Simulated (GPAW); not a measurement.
# A 8-layer slab of Mo(100) in an electric field

How does a 8-layer slab of Mo(100) screen a perpendicular field?

Calculated with GPAW 26.7.0; GPAW, PAW setups; slab in vacuum, relaxation, in the first sound run; inputs show where later runs differ.

### Step 1. Starting point

The cell holds 8 atoms: 8 Mo. Its edges and angles: a = 3.150 Å, b = 3.150 Å, c = 25.025 Å, α = 90.0°, β = 90.0°, γ = 90.0°. Vacuum lies along c.

Structure file:

```
Mo
1.0
     3.15000    0.00000    0.00000
     0.00000    3.15000    0.00000
     0.00000    0.00000   25.02500
Mo
8
Direct
  0.50000 0.50000 0.27972
  0.00000 0.00000 0.34266
  0.50000 0.50000 0.40559
  0.00000 0.00000 0.46853
  0.50000 0.50000 0.53147
  0.00000 0.00000 0.59441
  0.50000 0.50000 0.65734
  0.00000 0.00000 0.72028
```

### Step 2. Relaxation

Forces are removed first; all later runs use this geometry. The lowest 4 atoms are held at bulk positions and keep their forces.

The input, run.py:

```python
import json
import numpy as np
from ase import Atoms
from ase.constraints import FixAtoms
from ase.optimize import BFGS
from gpaw import GPAW, PW

slab = Atoms(
    ['Mo', 'Mo', 'Mo', 'Mo', 'Mo', 'Mo', 'Mo', 'Mo'],
    positions=[
        [1.57500, 1.57500, 7.00000],
        [0.00000, 0.00000, 8.57500],
        [1.57500, 1.57500, 10.15000],
        [0.00000, 0.00000, 11.72500],
        [1.57500, 1.57500, 13.30000],
        [0.00000, 0.00000, 14.87500],
        [1.57500, 1.57500, 16.45000],
        [0.00000, 0.00000, 18.02500]],
    cell=[[3.15, 0.0, 0.0], [0.0, 3.15, 0.0], [0.0, 0.0, 25.025]],
    pbc=[True, True, False])

slab.calc = GPAW(mode=PW(400), xc='PBE', kpts={'size': (10, 10, 1), 'gamma': True},
                 occupations={'name': 'fermi-dirac', 'width': 0.1}, nbands='160%',
                 convergence={'density': 1e-05}, maxiter=200,
                 poissonsolver={'dipolelayer': 'xy'},
                 symmetry={'tolerance': 1e-3, 'extra_ids': [1, 1, 1, 1, 0, 0, 0, 0]}, txt='slab.txt')
result = {}
slab.set_constraint(FixAtoms([0, 1, 2, 3]))
path = []
opt = BFGS(slab, maxstep=0.2)
opt.attach(lambda: path.append((slab.get_potential_energy(), slab.positions.tolist(), slab.get_forces().tolist())))
result['relaxed'] = bool(opt.run(fmax=0.03, steps=40))
result['path'] = path
energy = slab.get_potential_energy()
fermi = slab.calc.get_fermi_level()
v = slab.calc.get_electrostatic_potential().mean((0, 1)) - fermi
n = slab.calc.get_pseudo_density().mean((0, 1))
L = slab.cell[2, 2]
z = np.arange(len(v)) * L / len(v)
low, high = slab.positions[:, 2].min(), slab.positions[:, 2].max()
below, above = np.interp([low - 4.8, high + 4.8], z, v)
slopes = [np.interp(x, z, np.gradient(v, z)) for x in (low - 4.8, high + 4.8)]
eps = np.array([[slab.calc.get_eigenvalues(k, s) for k in range(len(slab.calc.get_ibz_k_points()))]
                for s in range(slab.calc.get_number_of_spins())]) - fermi
top, bottom = eps[eps < 0].max(), eps[eps > 0].min()
dipole = slab.get_dipole_moment()[2]
print(f'energy {energy:.4f} eV, Fermi level {fermi:.4f} eV, dipole {dipole:.5f} e A')
print(f'potential 4.8 A off the faces, from the Fermi level: lower {below:.4f} eV, upper {above:.4f} eV')
print(f'slope of the potential there: lower {slopes[0]:.5f}, upper {slopes[1]:.5f} eV/A')
print(f'nearest levels on the mesh: {top:.4f} and {bottom:.4f} eV')
print('magnetic moment', round(slab.get_magnetic_moment(), 3))
result.update(energy=energy, fermi=fermi, dipole=dipole, below=below, above=above, slopes=slopes, edges=[top, bottom],
              z=z.tolist(), v=v.tolist(), n=n.tolist(), positions=slab.positions.tolist(),
              forces=slab.get_forces(apply_constraint=False).tolist(), moments=slab.get_magnetic_moments().tolist())
json.dump(result, open('result.json', 'w'))
```

The run is started by

```
$ OMP_NUM_THREADS=1 OPENBLAS_NUM_THREADS=1 python run.py
```

The program printed:

```text
Step          Energy          fmax
BFGS:    0      -85.739625        1.391378
BFGS:    1      -85.789780        1.166172
BFGS:    2      -85.872991        0.554752
BFGS:    3      -85.881963        0.228183
BFGS:    4      -85.883151        0.182058
BFGS:    5      -85.885081        0.061662
BFGS:    6      -85.885161        0.031099
BFGS:    7      -85.885198        0.028374
energy -85.7546 eV, Fermi level 4.9038 eV, dipole 0.00316 e A
potential 4.8 A off the faces, from the Fermi level: lower 3.9019 eV, upper 3.8482 eV
slope of the potential there: lower -0.00263, upper 0.00247 eV/A
nearest levels on the mesh: -0.0071 and 0.0061 eV
magnetic moment 0.0
```

Wall time 36 min (1 thread of Arm Neoverse V2, shared host); peak memory 0.38 GiB.

The steps of the relaxation:

```csv
step,energy less that of the first step (eV),largest force (eV/Å)
1,0.0000,1.3914
2,-0.0512,1.1662
3,-0.1385,0.5548
4,-0.1468,0.2282
5,-0.1482,0.1821
6,-0.1507,0.0617
7,-0.1507,0.0311
8,-0.1507,0.0284
```

The atoms that moved most (Å):

```csv
atom,dx,dy,dz,length
Mo8,0.000,0.000,-0.107,0.107
Mo7,0.000,0.000,0.082,0.082
Mo5,0.000,0.000,0.037,0.037
Mo6,0.000,0.000,0.008,0.008
```

Final coordinates:

```
Mo
1.0
     3.15000    0.00000    0.00000
     0.00000    3.15000    0.00000
     0.00000    0.00000   25.02500
Mo
8
Cartesian
  1.5750 1.5750 7.0000
  0.0000 0.0000 8.5750
  1.5750 1.5750 10.1500
  0.0000 0.0000 11.7250
  1.5750 1.5750 13.3371
  0.0000 0.0000 14.8831
  1.5750 1.5750 16.5318
  0.0000 0.0000 17.9180
```

Numbers from this step:

```
dipole along the normal                    : 0.003159 e·Å
levels nearest the Fermi level on the mesh : -0.007133, 0.006125 eV from the Fermi level
upper work function                        : 3.848 eV
lower work function                        : 3.902 eV
```

The electrostatic potential energy of an electron (without an applied field's), less the Fermi level, planar mean oscillates, so the rows of the table below give means over windows of 1.56 Å about each position, cut where the curve ends. Its maxima inside the range that stand out by 2 % of the span (Å: eV): 7.8: -7.36, 9.4: -7.90, 10.9: -7.76, 12.5: -7.22, 14.1: -8.23, 15.7: -6.82, 17.2: -10.7. Its minima: 7.0: -19.0, 8.6: -19.6, 10.1: -19.7, 11.7: -19.5, 13.3: -19.6, 14.9: -19.6, 16.6: -19.8, 17.9: -19.3.

Electrostatic potential energy of an electron (without an applied field's), less the Fermi level, planar mean against z; means over each step:

```csv
z (Å),"electrostatic potential energy of an electron (without an applied field's), less the Fermi level, planar mean (eV)"
0.78,3.90
2.34,3.90
3.90,3.83
5.46,1.92
7.02,-12.3
8.58,-13.4
10.14,-13.5
11.70,-13.4
13.26,-13.4
14.82,-13.4
16.38,-13.6
17.94,-13.0
19.50,2.10
21.06,3.79
22.62,3.85
24.18,3.85
```

The pseudo valence density, planar mean oscillates, so the rows of the table below give means over windows of 0.5 Å about each position, cut where the curve ends. Its maxima inside the range that stand out by 2 % of the span (Å: e/Å³): 7.09: 1.39, 8.55: 1.45, 10.22: 1.43, 11.68: 1.45, 13.35: 1.46, 14.81: 1.43, 16.47: 1.45, 17.93: 1.46. Its minima: 7.72: 0.500, 9.38: 0.482, 10.84: 0.500, 12.51: 0.460, 14.18: 0.511, 15.64: 0.442, 17.31: 0.640.

Pseudo valence density, planar mean against z; means over each step:

```csv
z (Å),"pseudo valence density, planar mean (e/Å³)"
2.5,6.1e-5
3.0,1.8e-4
3.5,5.1e-4
4.0,0.00155
4.5,0.00441
5.0,0.0129
5.5,0.0393
6.0,0.138
6.5,0.612
7.0,1.25
7.5,0.729
8.0,0.666
8.5,1.26
9.0,0.816
9.5,0.595
10.0,1.20
10.5,0.936
11.0,0.558
11.5,1.12
12.0,1.04
12.5,0.530
13.0,0.956
13.5,1.20
14.0,0.600
14.5,0.896
15.0,1.23
15.5,0.580
16.0,0.666
16.5,1.29
17.0,0.855
17.5,0.892
18.0,1.24
18.5,0.498
19.0,0.112
19.5,0.0318
20.0,0.0106
20.5,0.00348
21.0,0.00122
21.5,4.1e-4
22.0,1.4e-4
```

The relaxation lowered the energy of the cell by 0.151 eV (energies extrapolated to zero smearing; the optimiser's log prints free energies). The largest force left on a free atom is 0.028 eV/Å.

### Step 3. The slab's potential

The work function is the vacuum plateau of the electrostatic potential less the Fermi level; a dipole layer lets the two faces have plateaus of their own.

This step: GPAW, PAW setups; slab in vacuum (GPAW 26.7.0).

Changes to run.py since step 2:

```diff
@@ -3,4 +3,2 @@
 from ase import Atoms
-from ase.constraints import FixAtoms
-from ase.optimize import BFGS
 from gpaw import GPAW, PW
@@ -14,6 +12,6 @@
         [0.00000, 0.00000, 11.72500],
-        [1.57500, 1.57500, 13.30000],
-        [0.00000, 0.00000, 14.87500],
-        [1.57500, 1.57500, 16.45000],
-        [0.00000, 0.00000, 18.02500]],
+        [1.57500, 1.57500, 13.33707],
+        [0.00000, -0.00000, 14.88307],
+        [1.57500, 1.57500, 16.53178],
+        [0.00000, 0.00000, 17.91796]],
     cell=[[3.15, 0.0, 0.0], [0.0, 3.15, 0.0], [0.0, 0.0, 25.025]],
@@ -25,10 +23,4 @@
                  poissonsolver={'dipolelayer': 'xy'},
-                 symmetry={'tolerance': 1e-3, 'extra_ids': [1, 1, 1, 1, 0, 0, 0, 0]}, txt='slab.txt')
+                 symmetry={'tolerance': 1e-3}, txt='slab.txt')
 result = {}
-slab.set_constraint(FixAtoms([0, 1, 2, 3]))
-path = []
-opt = BFGS(slab, maxstep=0.2)
-opt.attach(lambda: path.append((slab.get_potential_energy(), slab.positions.tolist(), slab.get_forces().tolist())))
-result['relaxed'] = bool(opt.run(fmax=0.03, steps=40))
-result['path'] = path
 energy = slab.get_potential_energy()
```

The program printed:

```text
energy -85.7546 eV, Fermi level 4.9038 eV, dipole 0.00293 e A
potential 4.8 A off the faces, from the Fermi level: lower 3.9016 eV, upper 3.8482 eV
slope of the potential there: lower -0.00250, upper 0.00239 eV/A
nearest levels on the mesh: -0.0072 and 0.0061 eV
magnetic moment 0.0
```

It took 8.9 min on 1 thread; peak memory 0.37 GiB.

This step gave:

```
dipole along the normal                    : 0.002928 e·Å
levels nearest the Fermi level on the mesh : -0.007162, 0.006114 eV from the Fermi level
```

The electrostatic potential energy of an electron (without an applied field's), less the Fermi level, planar mean oscillates, so the rows of the table below give means over windows of 1.56 Å about each position, cut where the curve ends. Its maxima inside the range that stand out by 2 % of the span (Å: eV): 7.8: -7.36, 9.4: -7.90, 10.9: -7.76, 12.5: -7.22, 14.1: -8.23, 15.7: -6.82, 17.2: -10.7. Its minima: 7.0: -19.0, 8.6: -19.6, 10.1: -19.7, 11.7: -19.5, 13.3: -19.6, 14.9: -19.6, 16.6: -19.8, 17.9: -19.3.

Table of electrostatic potential energy of an electron (without an applied field's), less the Fermi level, planar mean by z; means over each step:

z (Å), electrostatic potential energy of an electron (without an applied field's), less the Fermi level, planar mean (eV) and a bar from the least value:
```
     0.78        3.9 ##############################
     2.34        3.9 ##############################
     3.90        3.8 ##############################
     5.46        1.9 ###########################
     7.02      -12.3 ##
     8.58      -13.4 
    10.14      -13.5 
    11.70      -13.4 
    13.26      -13.4 
    14.82      -13.4 
    16.38      -13.6 
    17.94      -13.0 #
    19.50        2.1 ###########################
    21.06        3.8 ##############################
    22.62        3.8 ##############################
    24.18        3.9 ##############################
```

The pseudo valence density, planar mean oscillates, so the rows of the table below give means over windows of 0.5 Å about each position, cut where the curve ends. Its maxima inside the range that stand out by 2 % of the span (Å: e/Å³): 7.09: 1.39, 8.55: 1.45, 10.22: 1.43, 11.68: 1.45, 13.35: 1.46, 14.81: 1.43, 16.47: 1.45, 17.93: 1.46. Its minima: 7.72: 0.500, 9.38: 0.482, 10.84: 0.500, 12.51: 0.460, 14.18: 0.511, 15.64: 0.442, 17.31: 0.640.

Table of pseudo valence density, planar mean by z; means over each step:

z (Å), pseudo valence density, planar mean (e/Å³) and a bar:
```
      2.5       0.00 
      3.0       0.00 
      3.5       0.00 
      4.0       0.00 
      4.5       0.00 
      5.0       0.01 
      5.5       0.04 #
      6.0       0.14 ###
      6.5       0.61 ##############
      7.0       1.25 #############################
      7.5       0.73 #################
      8.0       0.67 ###############
      8.5       1.26 #############################
      9.0       0.82 ###################
      9.5       0.59 ##############
     10.0       1.20 ############################
     10.5       0.94 ######################
     11.0       0.56 #############
     11.5       1.12 ##########################
     12.0       1.04 ########################
     12.5       0.53 ############
     13.0       0.96 ######################
     13.5       1.20 ############################
     14.0       0.60 ##############
     14.5       0.90 #####################
     15.0       1.23 #############################
     15.5       0.58 #############
     16.0       0.67 ###############
     16.5       1.29 ##############################
     17.0       0.85 ####################
     17.5       0.89 #####################
     18.0       1.24 #############################
     18.5       0.50 ############
     19.0       0.11 ###
     19.5       0.03 #
     20.0       0.01 
     20.5       0.00 
     21.0       0.00 
     21.5       0.00 
     22.0       0.00
```

Force by atom:

```csv
atom,x (eV/Å),y (eV/Å),z (eV/Å),size
Mo1,0.00,0.00,1.43,1.43
Mo2,0.00,0.00,-1.48,1.48
Mo3,0.00,0.00,0.21,0.21
Mo4,0.00,0.00,-0.10,0.10
Mo5,0.00,0.00,-0.02,0.02
Mo6,0.00,0.00,0.00,0.00
Mo7,0.00,0.00,-0.01,0.01
Mo8,0.00,0.00,-0.03,0.03
```

The potential is flat to 0.002 eV/Å where it is read, so the vacuum is wide enough.

### Step 4. In a field

A uniform field along the normal polarises the slab; the atoms stay fixed, so this is the electronic response alone.

Changes to run.py since step 3:

```diff
@@ -4,2 +4,3 @@
 from gpaw import GPAW, PW
+from gpaw.external import ConstantElectricField
 
@@ -23,2 +24,3 @@
                  poissonsolver={'dipolelayer': 'xy'},
+                 external=ConstantElectricField(-0.2, [0, 0, 1]),
                  symmetry={'tolerance': 1e-3}, txt='slab.txt')
```

The program printed:

```text
energy -85.7707 eV, Fermi level 4.9056 eV, dipole -0.16437 e A
potential 4.8 A off the faces, from the Fermi level: lower 2.3719 eV, upper 5.3684 eV
slope of the potential there: lower -0.00190, upper 0.00411 eV/A
nearest levels on the mesh: -0.0071 and 0.0059 eV
magnetic moment 0.0
```

It took 16 min on 1 thread; peak memory 0.67 GiB.

This step gave:

```
dipole along the normal                                         : -0.1644 e·Å
levels nearest the Fermi level on the mesh                      : -0.007147, 0.005853 eV from the Fermi level
potential below the slab, the applied field's own ramp left out : 2.372 eV from the Fermi level
potential above the slab, the applied field's own ramp left out : 5.368 eV from the Fermi level
```

The electrostatic potential energy of an electron (without an applied field's), less the Fermi level, planar mean oscillates, so the rows of the table below give means over windows of 1.56 Å about each position, cut where the curve ends. Its maxima inside the range that stand out by 2 % of the span (Å: eV): 7.8: -8.30, 9.4: -8.52, 10.9: -8.07, 12.5: -7.22, 14.1: -7.91, 15.7: -6.17, 17.2: -9.76, 23.9: 5.37. Its minima: 7.0: -20.1, 8.6: -20.4, 10.1: -20.1, 11.7: -19.7, 13.3: -19.5, 14.9: -19.1, 16.6: -19.0, 17.9: -18.3.

Electrostatic potential energy of an electron (without an applied field's), less the Fermi level, planar mean against z; means over each step:

```csv
z (Å),"electrostatic potential energy of an electron (without an applied field's), less the Fermi level, planar mean (eV)"
0.78,2.55
2.34,2.37
3.90,2.32
5.46,0.517
7.02,-13.4
8.58,-14.2
10.14,-14.0
11.70,-13.5
13.26,-13.2
14.82,-13.0
16.38,-12.8
17.94,-11.9
19.50,3.49
21.06,5.30
22.62,5.37
24.18,5.27
```

Force by atom:

```csv
atom,x (eV/Å),y (eV/Å),z (eV/Å),size
Mo1,0.00,0.00,1.43,1.43
Mo2,0.00,0.00,-1.48,1.48
Mo3,0.00,0.00,0.21,0.21
Mo4,0.00,0.00,-0.10,0.10
Mo5,0.00,0.00,-0.02,0.02
Mo6,0.00,0.00,0.00,0.00
Mo7,0.00,0.00,-0.01,0.01
Mo8,0.00,0.00,-0.03,0.03
```

The dipole is now -0.164 e Å, against 0.0029 in the run without a field.

### Step 5. Field on

Changes to run.py since step 4:

```diff
@@ -24,3 +24,3 @@
                  poissonsolver={'dipolelayer': 'xy'},
-                 external=ConstantElectricField(-0.2, [0, 0, 1]),
+                 external=ConstantElectricField(-0.1, [0, 0, 1]),
                  symmetry={'tolerance': 1e-3}, txt='slab.txt')
```

The program printed:

```text
energy -85.7585 eV, Fermi level 4.9056 eV, dipole -0.08076 e A
potential 4.8 A off the faces, from the Fermi level: lower 3.1342 eV, upper 4.6065 eV
slope of the potential there: lower -0.00221, upper 0.00317 eV/A
nearest levels on the mesh: -0.0072 and 0.0059 eV
magnetic moment 0.0
```

It took 16 min on 1 thread; peak memory 0.67 GiB.

Numbers from this step:

```yaml
dipole_along_the_normal: -0.08076 e·Å
levels_nearest_the_fermi_level_on_the_mesh: -0.007172, 0.005882 eV from the Fermi level
potential_below_the_slab_the_applied_field_s_own_ramp_left_out: 3.134 eV from the Fermi level
potential_above_the_slab_the_applied_field_s_own_ramp_left_out: 4.606 eV from the Fermi level
```

The electrostatic potential energy of an electron (without an applied field's), less the Fermi level, planar mean oscillates, so the rows of the table below give means over windows of 1.56 Å about each position, cut where the curve ends. Its maxima inside the range that stand out by 2 % of the span (Å: eV): 7.8: -7.83, 9.4: -8.21, 10.9: -7.92, 12.5: -7.22, 14.1: -8.07, 15.7: -6.49, 17.2: -10.2, 24.1: 4.61. Its minima: 7.0: -19.6, 8.6: -20.0, 10.1: -19.9, 11.7: -19.6, 13.3: -19.6, 14.9: -19.3, 16.6: -19.4, 17.9: -18.8.

The electrostatic potential energy of an electron (without an applied field's), less the Fermi level, planar mean by z; means over each step:

z (Å), electrostatic potential energy of an electron (without an applied field's), less the Fermi level, planar mean (eV) and a bar from the least value:
```
     0.78        3.2 ############################
     2.34        3.1 ############################
     3.90        3.1 ###########################
     5.46        1.2 ########################
     7.02      -12.9 #
     8.58      -13.8 
    10.14      -13.8 
    11.70      -13.5 #
    13.26      -13.3 #
    14.82      -13.2 #
    16.38      -13.2 #
    17.94      -12.4 ##
    19.50        2.8 ###########################
    21.06        4.5 ##############################
    22.62        4.6 ##############################
    24.18        4.6 ##############################
```

Force by atom:

```csv
atom,x (eV/Å),y (eV/Å),z (eV/Å),size
Mo1,0.00,0.00,1.43,1.43
Mo2,0.00,0.00,-1.48,1.48
Mo3,0.00,0.00,0.21,0.21
Mo4,0.00,0.00,-0.10,0.10
Mo5,0.00,0.00,-0.02,0.02
Mo6,0.00,0.00,0.00,0.00
Mo7,0.00,0.00,-0.01,0.01
Mo8,0.00,0.00,-0.02,0.02
```

The dipole is now -0.0808 e Å, against 0.0029 in the run without a field.

### Step 6. Field on

Changes to run.py since step 5:

```diff
@@ -24,3 +24,3 @@
                  poissonsolver={'dipolelayer': 'xy'},
-                 external=ConstantElectricField(-0.1, [0, 0, 1]),
+                 external=ConstantElectricField(-0.05, [0, 0, 1]),
                  symmetry={'tolerance': 1e-3}, txt='slab.txt')
```

The program printed:

```text
energy -85.7555 eV, Fermi level 4.9049 eV, dipole -0.03888 e A
potential 4.8 A off the faces, from the Fermi level: lower 3.5178 eV, upper 4.2266 eV
slope of the potential there: lower -0.00238, upper 0.00278 eV/A
nearest levels on the mesh: -0.0072 and 0.0061 eV
magnetic moment 0.0
```

The job ended after 15 min (1 thread; peak memory 0.67 GiB).

The electrostatic potential energy of an electron (without an applied field's), less the Fermi level, planar mean oscillates, so the rows of the table below give means over windows of 1.56 Å about each position, cut where the curve ends. Its maxima inside the range that stand out by 2 % of the span (Å: eV): 7.8: -7.60, 9.4: -8.06, 10.9: -7.84, 12.5: -7.22, 14.1: -8.15, 15.7: -6.66, 17.2: -10.5. Its minima: 7.0: -19.3, 8.6: -19.8, 10.1: -19.8, 11.7: -19.5, 13.3: -19.6, 14.9: -19.5, 16.6: -19.6, 17.9: -19.1.

Electrostatic potential energy of an electron (without an applied field's), less the Fermi level, planar mean against z; means over each step:

z (Å), electrostatic potential energy of an electron (without an applied field's), less the Fermi level, planar mean (eV) and a bar from the least value:
```
     0.78        3.6 #############################
     2.34        3.5 #############################
     3.90        3.5 #############################
     5.46        1.6 ##########################
     7.02      -12.6 ##
     8.58      -13.6 
    10.14      -13.7 
    11.70      -13.4 
    13.26      -13.3 #
    14.82      -13.3 #
    16.38      -13.4 
    17.94      -12.7 ##
    19.50        2.4 ###########################
    21.06        4.2 ##############################
    22.62        4.2 ##############################
    24.18        4.2 ##############################
```

### Step 7. Field on

Changes to run.py since step 6:

```diff
@@ -24,3 +24,3 @@
                  poissonsolver={'dipolelayer': 'xy'},
-                 external=ConstantElectricField(-0.05, [0, 0, 1]),
+                 external=ConstantElectricField(0.05, [0, 0, 1]),
                  symmetry={'tolerance': 1e-3}, txt='slab.txt')
```

The program printed:

```text
energy -85.7558 eV, Fermi level 4.9023 eV, dipole 0.04469 e A
potential 4.8 A off the faces, from the Fermi level: lower 4.2864 eV, upper 3.4719 eV
slope of the potential there: lower -0.00291, upper 0.00214 eV/A
nearest levels on the mesh: -0.0072 and 0.0061 eV
magnetic moment 0.0
```

Elapsed: 16 min, on 1 thread; peak memory 0.67 GiB.

[end of part 1 of 2]

[Logs are printed without paths, hosts, clocks, repeated set-up lines and the standing remarks that a program may print on its own settings, such as how far it seeks lower states.]

[Hosts, paths, dates, database ids (printed as entryN), source tags and the programs' standing remarks are cut or masked in the printed files.]
